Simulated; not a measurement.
# Phonon-limited resistivity of FeW2 in the C11b ordering

The plan: relax FeW2 in the C11b ordering, check its phonons, and, if the lattice is stable, compute its Eliashberg function and ρ(T).

Program: an electronic-structure code. Level of theory: DFT PBE, scalar-relativistic, plane waves, PAW. Results are calculated unless marked as measured.

The structure was built from a prototype and need not be the compound's stable phase.

### 1. The structure

It takes space group I4/mmm (No. 139, tetragonal). Conventional cell: a = 3.069 Å, b = 3.069 Å, c = 9.208 Å, α = 90.00°, β = 90.00°, γ = 90.00°. Nearest to Fe lie 8 W at 2.66 Å. Nearest to W lie 4 Fe at 2.66 Å and 4 W at 2.66 Å. Farther neighbours are not listed.

### 2. Rough relaxation

The start is far from rest, so a relaxation with loose thresholds does the first part.

Input file input.yaml:

```yaml
crystal:
  lattice:
    - [3.06936, 0.0, 0.0]
    - [0.0, 3.06936, 0.0]
    - [1.53468, 1.53468, 4.60404]
  atoms:
    - { symbol: Fe, position: [0.0, 0.0, 0.0], spin: 2.19 }
    - { symbol: W, position: [0.66666667, 0.66666667, 0.66666667] }
    - { symbol: W, position: [0.33333333, 0.33333333, 0.33333333] }
kpoints:
  mp_grid: { grid: [6, 6, 6] }
hamiltonian:
  xc: pbe
scf:
  occupations: { method: gaussian, width: 0.1 }
output:
  forces: true
  stress: true
  eigenvalues: true
  populations: true
magnetization:
  spin_polarized: true
relax:
  adjacent_minimum: "off"
  f_tol: 0.05
  max_steps: 80
  cell: { stress_tol: 0.5 }
```

Launch:

```console
> dft run input.yaml --threads 4 --pin off --max-ram 8192MiB --backend cpu --events-out ev --progress --plain --runs-dir out
```

Numbers of over 12 decimals in the logs are rounded to 6 here.

Output:

```text
The last accepted step is kept in <dir> (removed where the run ends without a failure and the disk answers)
Engine: dft, aarch64-unknown-linux-gnu
Pseudopotentials: kind: paw
Pseudopotential: Fe, paw, valence charge 16, recommended cutoff 420 eV (normal), Fe.paw
Pseudopotential: W, paw, valence charge 14, recommended cutoff 420 eV (normal), W.paw
Functional definition: PBE
  parameter kappa = 0.804
  parameter beta = 0.066725
  exchange = pbe_x(kappa = kappa, mu = beta*pi^2/3)
  correlation = pbe_c(beta = beta)
Crystal: 3 atoms, lattice volume = 43.375 Å³
Basis set: ecut = 420 eV, 859 PW (Γ), exchange–correlation on 48×48×72 points (8 copies of the dense FFT grid, shifted against one another)
Bands: 28, of which v1, the nominal top of the filled ones, is band 22 counted from 1 (21 counted from 0)
Symmetry: 16 space group operations
Space group: I4/mmm (ITA 139), of the structure as read, at distance tolerance 3.5e-5 Å
Magnetic group: BNS 139.531 (UNI 1191), of the structure as read, at distance tolerance 3.5e-5 Å
k-points: 30 of 216
Non-local potential: Fe, projectors of the file, l = 0: 3, l = 1: 2, l = 2: 3, l = 3: 1
Non-local potential: W, projectors of the file, l = 0: 3, l = 1: 2, l = 2: 2, l = 3: 1
PAW form: soft (Blöchl's): semilocal exchange-correlation on the pseudo side does not see the compensation charge
PAW one-centre angular grid: Fe, 590 points (default); XC on 64 Gauss nodes
PAW one-centre angular grid: W, 590 points (default); XC on 64 Gauss nodes
Initial density: superposition of atomic densities (chi_scale 0.1, normalization cell)
Starting moments: Σ|m| = 2.19 μB on 1 of 3 sites
Initial wavefunctions: pseudopotential atomic-orbital guess
Functional: x = pbe(κ = 0.804, μ = 0.219515), c = pbe(β = 0.066725)
SCF iter   1: F=—  HF=-25249.838643 eV  |F-HF|=—  |Δ(HF+E_count)|=         —  Δρ=5.23e-2 (↑3.68e-2 ↓5.23e-2)  dr2=2.33e0  dr2_m=1.10e-1  M=2.115 μB ∫|m|=2.298 μB  β_m=0.30  ethr=3.10e-3  ⟨swp⟩=4.3  Hψ=5709  notcnv=0
Mixer restart at iter 1: flushing history
preconditioner: auto → Kerker (q_TF=auto, 2.735 Å⁻¹)  [metal: Δε(μ)=0.022 eV  Ē_g=5.360 eV  σ=0.100 eV  W_gap=0.12  n_scr=12 (ndim 8)  ℏωp=25.2 eV  f_vac=0.000  D(μ)=2.50/eV (n_scr^D=32)]
spin=Collinear: Kerker preconditioning applied to the charge; magnetization (m = ρ↑ − ρ↓) channel mixes plain (no charge-response kernel on spin).
SCF iter   2: F=—  HF=-25249.078841 eV  |F-HF|=—  |Δ(HF+E_count)|=   7.60e-1  Δρ=2.88e-2 (↑2.34e-2 ↓2.88e-2)  dr2=7.36e-1  dr2_m=8.52e-2  M=2.110 μB ∫|m|=2.328 μB  β_m=0.41  ethr=3.10e-3  ⟨swp⟩=2.0  Hψ=2746  notcnv=0  defer=65
SCF iter   3: F=—  HF=-25249.243004 eV  |F-HF|=—  |Δ(HF+E_count)|=   1.64e-1  Δρ=1.67e-2 (↑1.53e-2 ↓1.67e-2)  dr2=3.46e-1  dr2_m=2.37e-2  M=2.086 μB ∫|m|=2.327 μB  β_m=0.70  ethr=1.67e-3  ⟨swp⟩=2.8  Hψ=2445  notcnv=0  defer=65
SCF iter   4: F=—  HF=-25249.454034 eV  |F-HF|=—  |Δ(HF+E_count)|=   2.11e-1  Δρ=8.87e-3 (↑6.93e-3 ↓8.87e-3)  dr2=1.40e-1  dr2_m=1.30e-3  M=2.024 μB ∫|m|=2.300 μB  β_m=0.83  ethr=7.86e-4  ⟨swp⟩=2.1  Hψ=2786  notcnv=0  defer=65
SCF iter   5: F=—  HF=-25249.461599 eV  |F-HF|=—  |Δ(HF+E_count)|=         —  Δρ=7.00e-3 (↑7.00e-3 ↓2.63e-3)  dr2=3.01e-2  dr2_m=2.05e-3  M=1.960 μB ∫|m|=2.237 μB  β_m=0.83  ethr=3.18e-4  ⟨swp⟩=2.1  Hψ=2705  notcnv=0  defer=66
Mixer restart at iter 5: flushing history
SCF iter   6: F=—  HF=-25249.468434 eV  |F-HF|=—  |Δ(HF+E_count)|=   6.83e-3  Δρ=5.59e-3 (↑5.59e-3 ↓3.98e-3)  dr2=2.60e-2  dr2_m=2.86e-4  M=1.969 μB ∫|m|=2.243 μB  β_m=0.63  ethr=6.84e-5  ⟨swp⟩=2.1  Hψ=3483  notcnv=0  defer=60
SCF iter   7: F=—  HF=-25249.463057 eV  |F-HF|=—  |Δ(HF+E_count)|=   5.38e-3  Δρ=1.24e-3 (↑1.24e-3 ↓3.72e-4)  dr2=1.08e-3  dr2_m=9.03e-5  M=1.962 μB ∫|m|=2.236 μB  β_m=0.69  ethr=5.92e-5  ⟨swp⟩=2.0  Hψ=3109  notcnv=0  defer=60
SCF iter   8: F=—  HF=-25249.462999 eV  |F-HF|=—  |Δ(HF+E_count)|=   5.84e-5  Δρ=3.21e-4 (↑1.27e-4 ↓3.21e-4)  dr2=1.41e-5  dr2_m=1.71e-5  M=1.961 μB ∫|m|=2.233 μB  β_m=0.85  ethr=2.45e-6  ⟨swp⟩=1.8  Hψ=2117  notcnv=0  defer=60
SCF iter   9: F=—  HF=-25249.463023 eV  |F-HF|=—  |Δ(HF+E_count)|=   2.40e-5  Δρ=3.16e-4 (↑8.04e-5 ↓3.16e-4)  dr2=6.43e-5  dr2_m=5.99e-6  M=1.960 μB ∫|m|=2.230 μB  β_m=0.85  ethr=3.19e-8  ⟨swp⟩=2.0  Hψ=3003  notcnv=0  defer=60
SCF iter  10: F=—  HF=-25249.463023 eV  |F-HF|=—  |Δ(HF+E_count)|=   6.19e-7  Δρ=3.94e-5 (↑2.67e-5 ↓3.94e-5)  dr2=1.95e-7  dr2_m=4.07e-7  M=1.959 μB ∫|m|=2.229 μB  β_m=0.82  ethr=3.19e-8  ⟨swp⟩=2.0  Hψ=2590  notcnv=0  defer=60
SCF iter  11: F=—  HF=-25249.463023 eV  |F-HF|=—  |Δ(HF+E_count)|=   2.27e-8  Δρ=8.22e-6 (↑8.22e-6 ↓5.05e-6)  dr2=6.65e-9  dr2_m=1.33e-8  M=1.959 μB ∫|m|=2.229 μB  β_m=0.91  ethr=4.42e-10  ⟨swp⟩=2.1  Hψ=2906  notcnv=0  defer=60
SCF iter  12: F=-25249.463023 eV  HF=-25249.463023 eV  |F-HF|=1.03e-8  |Δ(HF+E_count)|=   5.80e-9  Δρ=2.46e-6 (↑2.17e-6 ↓2.46e-6)  dr2=1.11e-8  dr2_m=6.30e-11  M=1.959 μB ∫|m|=2.229 μB  ethr=1.51e-11  ⟨swp⟩=4.9  Hψ=5725  notcnv=0
SCF 1 converged in 12 iterations: F = -25249.463023 eV  dr2 = 1.11e-8
  greatest PAW one-centre occupation: 1.001 electrons in one spin orbital (limit 2), on the Fe atom at site 0 (counted from 0), in its partial waves of l = 1
relax step   1: F+E_penalty+E_count = -25249.46302333 eV  Δ(F+E_penalty+E_count) = +0.000e0 eV  max|allowed force component| = 9.819e-1 eV/Å  Δτ_max = 0.0000 Å  P = +6.045 GPa  Ω = 43.375 Å³  (12 SCF iters, dr2 threshold 1.00e-7 eV, accepted)
Crystal: 3 atoms, lattice volume = 45.517 Å³
Basis set: ecut = 420 eV, 899 PW (Γ), exchange–correlation on 48×48×72 points (8 copies of the dense FFT grid, shifted against one another)
Initial density: handed on by an earlier stage of this run
Starting moments: Σ|m| = 2.19 μB on 1 of 3 sites; this step starts from the density that it was given
Initial wavefunctions: those handed on with the density
iter 1 solved again at ethr=6.06e-4 eV; its pass at ethr=3.10e-3 eV (dr2=2.67e-1 eV) is discarded
SCF iter   1: F=—  HF=-25249.488548 eV  |F-HF|=—  |Δ(HF+E_count)|=         —  Δρ=1.23e-2 (↑1.23e-2 ↓9.56e-3)  dr2=2.67e-1  dr2_m=9.60e-3  M=2.058 μB ∫|m|=2.223 μB  β_m=0.30  ethr=6.06e-4  ⟨swp⟩=1.0  Hψ=10113  notcnv=0
preconditioner: auto → Kerker (q_TF=auto, 2.713 Å⁻¹)  [metal: Δε(μ)=0.066 eV  Ē_g=4.833 eV  σ=0.100 eV  W_gap=0.36  n_scr=10 (ndim 8)  ℏωp=24.6 eV  f_vac=0.000  D(μ)=2.54/eV (n_scr^D=32)]
spin=Collinear: Kerker preconditioning applied to the charge; magnetization (m = ρ↑ − ρ↓) channel mixes plain (no charge-response kernel on spin).
[...]
SCF iter   8: F=—  HF=-25249.535929 eV  |F-HF|=—  |Δ(HF+E_count)|=   2.39e-7  Δρ=1.18e-5 (↑1.18e-5 ↓3.17e-6)  dr2=4.56e-8  dr2_m=1.74e-8  M=1.996 μB ∫|m|=2.169 μB  β_m=0.96  ethr=2.60e-9  ⟨swp⟩=2.0  Hψ=2984  notcnv=0  defer=1
SCF iter   9: F=—  HF=-25249.535929 eV  |F-HF|=—  |Δ(HF+E_count)|=   8.88e-9  Δρ=2.31e-6 (↑2.31e-6 ↓6.63e-7)  dr2=2.80e-9  dr2_m=4.53e-10  M=1.996 μB ∫|m|=2.169 μB  β_m=0.98  ethr=1.04e-10  ⟨swp⟩=2.0  Hψ=2761  notcnv=0  defer=1
SCF iter  10: F=—  HF=-25249.535929 eV  |F-HF|=—  |Δ(HF+E_count)|=  1.82e-10  Δρ=1.08e-6 (↑1.93e-7 ↓1.08e-6)  dr2=7.62e-10  dr2_m=9.38e-11  M=1.996 μB ∫|m|=2.169 μB  β_m=0.99  ethr=6.36e-12  ⟨swp⟩=2.0  Hψ=2642  notcnv=0  defer=1
SCF iter  11: F=-25249.535929 eV  HF=-25249.535929 eV  |F-HF|=3.42e-10  |Δ(HF+E_count)|=  1.16e-10  Δρ=4.92e-7 (↑3.80e-7 ↓4.92e-7)  dr2=3.62e-10  dr2_m=1.55e-12  M=1.996 μB ∫|m|=2.169 μB  ethr=1.73e-12  ⟨swp⟩=2.0  Hψ=4950  notcnv=0
the search or the solves at the SCF's close seem to have found levels that the self-consistency loop had missed (the run counts 1). By its estimate they hold under 1e-12 electrons; where the run keeps them, the occupations were computed again with them
SCF 3 converged in 11 iterations: F = -25249.535929 eV  dr2 = 3.62e-10
relax step   3: F+E_penalty+E_count = -25249.53592859 eV  Δ(F+E_penalty+E_count) = -7.291e-2 eV  max|allowed force component| = 1.433e-1 eV/Å  Δτ_max = 0.0435 Å  P = -0.674 GPa  Ω = 44.137 Å³  energy of the carried Pulay correction = -3.845e-4 eV  (11 SCF iters, accepted)
[...]
relax step   4: F+E_penalty+E_count = -25249.53712710 eV  Δ(F+E_penalty+E_count) = -1.199e-3 eV  max|allowed force component| = 1.494e-2 eV/Å  Δτ_max = 0.0060 Å  P = +0.019 GPa  Ω = 44.048 Å³  energy of the carried Pulay correction = -3.398e-4 eV  (7 SCF iters, dr2 threshold 3.00e-7 eV, accepted)
Initial wavefunctions: pseudopotential atomic-orbital guess (no wavefunctions were taken with the density)
iter 1 solved again at ethr=2.29e-8 eV; its pass at ethr=3.10e-3 eV (dr2=1.01e-5 eV) is discarded
SCF iter   1: F=—  HF=-25249.537218 eV  |F-HF|=—  |Δ(HF+E_count)|=         —  Δρ=3.71e-4 (↑3.71e-4 ↓2.08e-4)  dr2=4.63e-6  dr2_m=4.15e-6  M=1.986 μB ∫|m|=2.167 μB  β_m=0.65  ethr=2.29e-8  ⟨swp⟩=3.9  Hψ=10950  notcnv=0
preconditioner: auto → Kerker (q_TF=auto, 2.242 Å⁻¹)  [metal: Δε(μ)=0.032 eV  Ē_g=4.995 eV  σ=0.100 eV  W_gap=0.18  n_scr=10 (ndim 8)  ℏωp=25.0 eV  f_vac=0.000  D(μ)=2.81/eV (n_scr^D=32)]
spin=Collinear: Kerker preconditioning applied to the charge; magnetization (m = ρ↑ − ρ↓) channel mixes plain (no charge-response kernel on spin).
SCF iter   2: F=—  HF=-25249.537535 eV  |F-HF|=—  |Δ(HF+E_count)|=   3.17e-4  Δρ=1.32e-4 (↑1.32e-4 ↓7.41e-5)  dr2=4.47e-7  dr2_m=5.36e-7  M=1.986 μB ∫|m|=2.167 μB  β_m=0.64  ethr=1.05e-8  ⟨swp⟩=1.9  Hψ=1875  notcnv=0
SCF iter   3: F=—  HF=-25249.537580 eV  |F-HF|=—  |Δ(HF+E_count)|=   4.54e-5  Δρ=1.40e-5 (↑1.40e-5 ↓6.95e-6)  dr2=2.76e-8  dr2_m=1.71e-8  M=1.986 μB ∫|m|=2.167 μB  β_m=0.57  ethr=1.02e-9  ⟨swp⟩=2.0  Hψ=2823  notcnv=0
SCF iter   4: F=—  HF=-25249.537580 eV  |F-HF|=—  |Δ(HF+E_count)|=   1.07e-7  Δρ=8.01e-6 (↑4.13e-6 ↓8.01e-6)  dr2=6.01e-8  dr2_m=3.42e-9  M=1.986 μB ∫|m|=2.167 μB  β_m=0.78  ethr=6.28e-11  ⟨swp⟩=2.0  Hψ=3015  notcnv=0
SCF iter   5: F=—  HF=-25249.537580 eV  |F-HF|=—  |Δ(HF+E_count)|=   1.62e-7  Δρ=8.14e-6 (↑1.25e-6 ↓8.14e-6)  dr2=4.88e-8  dr2_m=6.99e-9  M=1.986 μB ∫|m|=2.167 μB  β_m=0.89  ethr=6.28e-11  ⟨swp⟩=2.0  Hψ=2519  notcnv=0
SCF iter   6: F=—  HF=-25249.537580 eV  |F-HF|=—  |Δ(HF+E_count)|=   7.85e-8  Δρ=4.98e-6 (↑4.98e-6 ↓1.82e-6)  dr2=1.21e-8  dr2_m=1.13e-9  M=1.986 μB ∫|m|=2.167 μB  β_m=0.91  ethr=6.28e-11  ⟨swp⟩=2.4  Hψ=3112  notcnv=0
SCF iter   7: F=—  HF=-25249.537580 eV  |F-HF|=—  |Δ(HF+E_count)|=   3.74e-9  Δρ=1.31e-6 (↑1.31e-6 ↓3.74e-7)  dr2=6.74e-10  dr2_m=1.08e-10  M=1.986 μB ∫|m|=2.167 μB  β_m=0.95  ethr=2.74e-11  ⟨swp⟩=2.0  Hψ=2256  notcnv=0
SCF iter   8: F=-25249.537580 eV  HF=-25249.537580 eV  |F-HF|=2.46e-9  |Δ(HF+E_count)|=  1.27e-10  Δρ=1.36e-6 (↑8.50e-7 ↓1.36e-6)  dr2=2.50e-9  dr2_m=2.74e-11  M=1.986 μB ∫|m|=2.167 μB  ethr=1.53e-12  ⟨swp⟩=1.6  Hψ=4999  notcnv=0
SCF 5 converged in 8 iterations: F = -25249.537580 eV  dr2 = 2.50e-9
relax step   5: F+E_penalty+E_count = -25249.53758033 eV  Δ(F+E_penalty+E_count) = -4.532e-4 eV  max|allowed force component| = 1.481e-2 eV/Å  Δτ_max = 0.0000 Å  P = +0.025 GPa  Ω = 44.048 Å³  stress off target by 2.37e-1 GPa  SCF on the basis re-selected at this cell (its energy is not comparable with the rows above)  (8 SCF iters)
basis re-selected at this cell: Δ(F+E_penalty+E_count) = -4.532e-4 eV, ΔP = +0.006 GPa vs the last step (what re-selecting the basis moved, of the pressure what is left beyond the Pulay correction that the steps carried, after the strain that the cell walked since its last selection, with what the two solves' SCF thresholds leave and, on support functions, any second-order correction that the steps lacked; it is no m [...]
SCF converged after 8 iterations
Magnetization: 1.9860 μB (22.9930 up, 21.0070 down)
Absolute magnetization: 2.1687 μB (∫|ρ↑−ρ↓|, with the PAW one-centre terms)
Spin contamination: 0.1420 ħ² per cell (⟨S²⟩ above its minimum at these occupations)
Per-site moments (μB) at R_I (Å): [(1.979956, 1.094223), (0.015331, 1.094223), (0.015331, 1.094223)]
Free energy (F): -25249.537580 eV
Harris-Foulkes:  -25249.537580 eV  (|F-HF|=2.46e-9)
Internal energy: -25249.523536 eV  (E = F + TS)
E sigma→0 (E₀):  -25249.530558 eV
Entropy (-TS):   -0.014044 eV (-4.681 meV/atom)
Fermi energy:    20.954493 eV
--- Per-component energies (eV) ---
  E_band       = -382.998939
  E_kinetic    = 1249.007284
  E_local      = -3503.963563  (includes V_loc(G=0)·N_el)
  E_nonlocal   = 217.927329
  E_hartree    = 1414.926011
  E_xc         = -651.358385
  E_vxc        = -628.844623  (∫ρ·V_xc dr)
  E_paw        = -18490.106037  (= ΣΔE_a)
  E_vpaw       = -546.980647  (= ΣTr[D̂ρ^β])
  E_aug_tail   = 0.000682  (compensation charges beyond the density's cutoff)
  E_ewald      = -5485.956857
  E_smearing   = -0.014044  (= −TS)
  E_closure    = 0.000000  (closes the sum)
  Σ components = -25249.537580   (vs F -25249.537580, Δ=0.00e0)
--- Forces (eV/Å), atoms counted from 1 ---
  atom   1  Fe     0.00000000     0.00000000     0.00000000
  atom   2  W      0.00000000     0.00000000    -0.01481484
  atom   3  W     -0.00000000     0.00000000     0.01481484
  max |Σ_I F_I| component: 1.73e-18 eV/Å
--- Stress (GPa, compression-positive) ---
       -0.081231      -0.000000      -0.000000
       -0.000000      -0.081231      -0.000000
       -0.000000      -0.000000       0.237430
  P = ⅓ Tr σ = 0.0250 GPa (0.250 kbar)
--- Band table (eV; the first three rows and the last of 60) ---
  k-point 0 ↑: bands = [... 18 lower, 18.8681, 18.8681, 20.9996, 21.0324, 21.0324, 21.7564, 21.7900, 21.7900, ... 2 higher]
  k-point 1 ↑: bands = [... 18 lower, 18.8280, 18.8280, 20.4732, 20.4732, 20.8341, 21.5899, 21.8014, 22.6576, ... 2 higher]
  k-point 2 ↑: bands = [... 18 lower, 18.7499, 18.8302, 19.9774, 19.9774, 20.6307, 21.1571, 21.4784, 23.9617, ... 2 higher]
  k-point 29 ↓: bands = [... 18 lower, 18.8190, 19.9934, 20.8925, 21.8788, 21.9828, 22.5725, 24.4757, 24.5945, ... 2 higher]
--- Relaxed structure (4 steps of the walk, 3 accepted, 1 SCFs on fresh bases) ---
  F+E_penalty+E_count = -25249.53758033 eV   max|allowed force component| = 1.481e-2 eV/Å   (the final SCF, on the basis selected at the relaxed cell)
  cell:  # Å, volume = 44.0479 Å³
    - [3.131500, 0.0, 0.0]
    - [0.0, 3.131500, 0.0]
    - [1.565750, 1.565750, 4.491804]
  atoms:
    - { symbol: Fe, position: [0, 0, 0.0] }
    - { symbol: W, position: [0.662589, 0.662589, 0.674821] }
    - { symbol: W, position: [0.337411, 0.337411, 0.325179] }
--- Löwdin populations: 3 sites ---
  site symbol       q [e]    m [muB]
     0     Fe     15.6852     1.9679
     1      W     13.9049     0.0210
     2      W     13.9049     0.0210
  spilling = 0.011476 (of n_electrons = 44.000000)
```

Run time: 6.4 s. Hardware: 4 threads of Arm Neoverse V2, shared host; peak memory 0.39 GiB.

Step by step:

| step | energy less that of the first step (eV) | largest force component (eV/Å) | pressure (GPa) | volume (Å³) |
| --- | --- | --- | --- | --- |
| 1 | 0.0000 | 0.9819 | 6.04 | 43.37 |
| 2 | 0.0148 | 0.6428 | -8.61 | 45.52 |
| 3 | -0.0729 | 0.1433 | -0.67 | 44.14 |
| 4 | -0.0741 | 0.0149 | 0.02 | 44.05 |
| 5* | -0.0746 | 0.0148 | 0.02 | 44.05 |

Relaxation steps marked * repeat the geometry before them on a plane-wave basis chosen anew for their cell, so energy and pressure can jump there. Relaxation step 2 was tried and not accepted.

Forces are held to the 16 operations that the run works with; a distortion that breaks them can't arise in this run.

| conventional cell, symmetrised | before | after | change |
| --- | --- | --- | --- |
| a (Å) | 3.069 | 3.131 | +2.0 % |
| b (Å) | 3.069 | 3.131 | +2.0 % |
| c (Å) | 9.208 | 8.984 | -2.4 % |
| volume (Å³/atom) | 14.46 | 14.68 | +1.6 % |

The atoms that moved most (Å, as changes of fractional coordinates times the final cell):

| atom | dx | dy | dz | length |
| --- | --- | --- | --- | --- |
| W2 | 0.000 | 0.000 | 0.037 | 0.037 |
| W3 | 0.000 | 0.000 | -0.037 | 0.037 |

Final coordinates:

```cif
data_structure
_symmetry_space_group_name_H-M 'P 1'
_symmetry_Int_Tables_number 1
_cell_length_a 3.1315
_cell_length_b 3.1315
_cell_length_c 5.0079
_cell_angle_alpha 71.781
_cell_angle_beta 71.781
_cell_angle_gamma 90.000
_cell_volume 44.05
loop_
_atom_site_label
_atom_site_type_symbol
_atom_site_fract_x
_atom_site_fract_y
_atom_site_fract_z
_atom_site_occupancy
Fe1 Fe 0.00000 0.00000 0.00000 1
W2 W 0.66259 0.66259 0.67482 1
W3 W 0.33741 0.33741 0.32518 1
```

Numbers from this step:

| Property | Result |
| --- | --- |
| magnetization | 1.986 μB |
| absolute magnetization | 2.169 μB |
| site moments | 1.980, 0.01533, 0.01533 μB |
| pressure | 0.02499 GPa |
| volume per atom | 14.68 Å³ |
| metallic on mesh | yes |
| gap on the k-mesh | 0 eV |

The largest force is now 0.015 eV/Å and the largest stress component 0.24 GPa.

### 3. Relaxation

Lattice constant and positions set the bands and the force constants, so the cell is relaxed first.

input.yaml, the sections that differ from step 2:

```yaml
crystal:
  lattice:
    - [3.1314996717, 0.0, 0.0]
    - [0.0, 3.1314996717, 0.0]
    - [1.5657498358, 1.5657498358, 4.491803562]
  atoms:
    - { symbol: Fe, position: [0.0, 0.0, 0.0], spin: 2.18 }
    - { symbol: W, position: [0.6625894979, 0.6625894979, 0.6748210041] }
    - { symbol: W, position: [0.3374105021, 0.3374105021, 0.3251789959] }
kpoints:
  mp_grid: { grid: [10, 10, 10] }
relax:
  adjacent_minimum: "off"
  f_tol: 0.005
  max_steps: 80
  cell: { stress_tol: 0.05 }
# hamiltonian, scf, output, magnetization: as in step 2
```

Output:

```text
[the first part of the log is left out]
  E_closure    = -0.000000  (closes the sum)
  Σ components = -25249.536611   (vs F -25249.536611, Δ=0.00e0)
--- Forces (eV/Å), atoms counted from 1 ---
  atom   1  Fe     0.00000000    -0.00000000     0.00000000
  atom   2  W     -0.00000000    -0.00000000     0.00081692
  atom   3  W      0.00000000     0.00000000    -0.00081692
  max |Σ_I F_I| component: 1.08e-19 eV/Å
--- Stress (GPa, compression-positive) ---
       -0.015670       0.000000       0.000000
[...]
cell:  # Å, volume = 44.0373 Å³
    - [3.130442, 0, 1.7423003466833562e-11]
    - [0, 3.130442, 1.7423003296407815e-11]
    - [1.565221, 1.565221, 4.493754]
  atoms:
    - { symbol: Fe, position: [0, 0, 0] }
    - { symbol: W, position: [0.662728, 0.662728, 0.674543] }
    - { symbol: W, position: [0.337272, 0.337272, 0.325457] }
--- Löwdin populations: 3 sites ---
  site symbol       q [e]    m [muB]
     0     Fe     15.6894     1.9768
     1      W     13.9053     0.0063
     2      W     13.9053     0.0063
  spilling = 0.011362 (of n_electrons = 44.000000)
[key lines of the parts left out:]
P = ⅓ Tr σ = -0.0191 GPa (-0.191 kbar)
```

Elapsed: 14 s, on 4 threads; peak memory 0.52 GiB.

Little changed from the start: no atom moved by 0.005 Å and no cell edge by 0.1 %.

This step gave:

```yaml
magnetization: 1.952 μB
absolute_magnetization: 2.189 μB
site_moments: 1.987, 0.006896, 0.006896 μB
pressure: -0.01909 GPa
```

The largest force is now 8.2e-4 eV/Å and the largest stress component 0.026 GPa.

(Part 1 of 5 ends here.)

[Logs are printed without paths, hosts, clocks, repeated set-up lines and the standing remarks that a program may print on its own settings, such as how far it seeks lower states.]

[Hosts, paths, dates, database ids (printed as entryN), source tags and the programs' standing remarks are cut or masked in the printed files.]
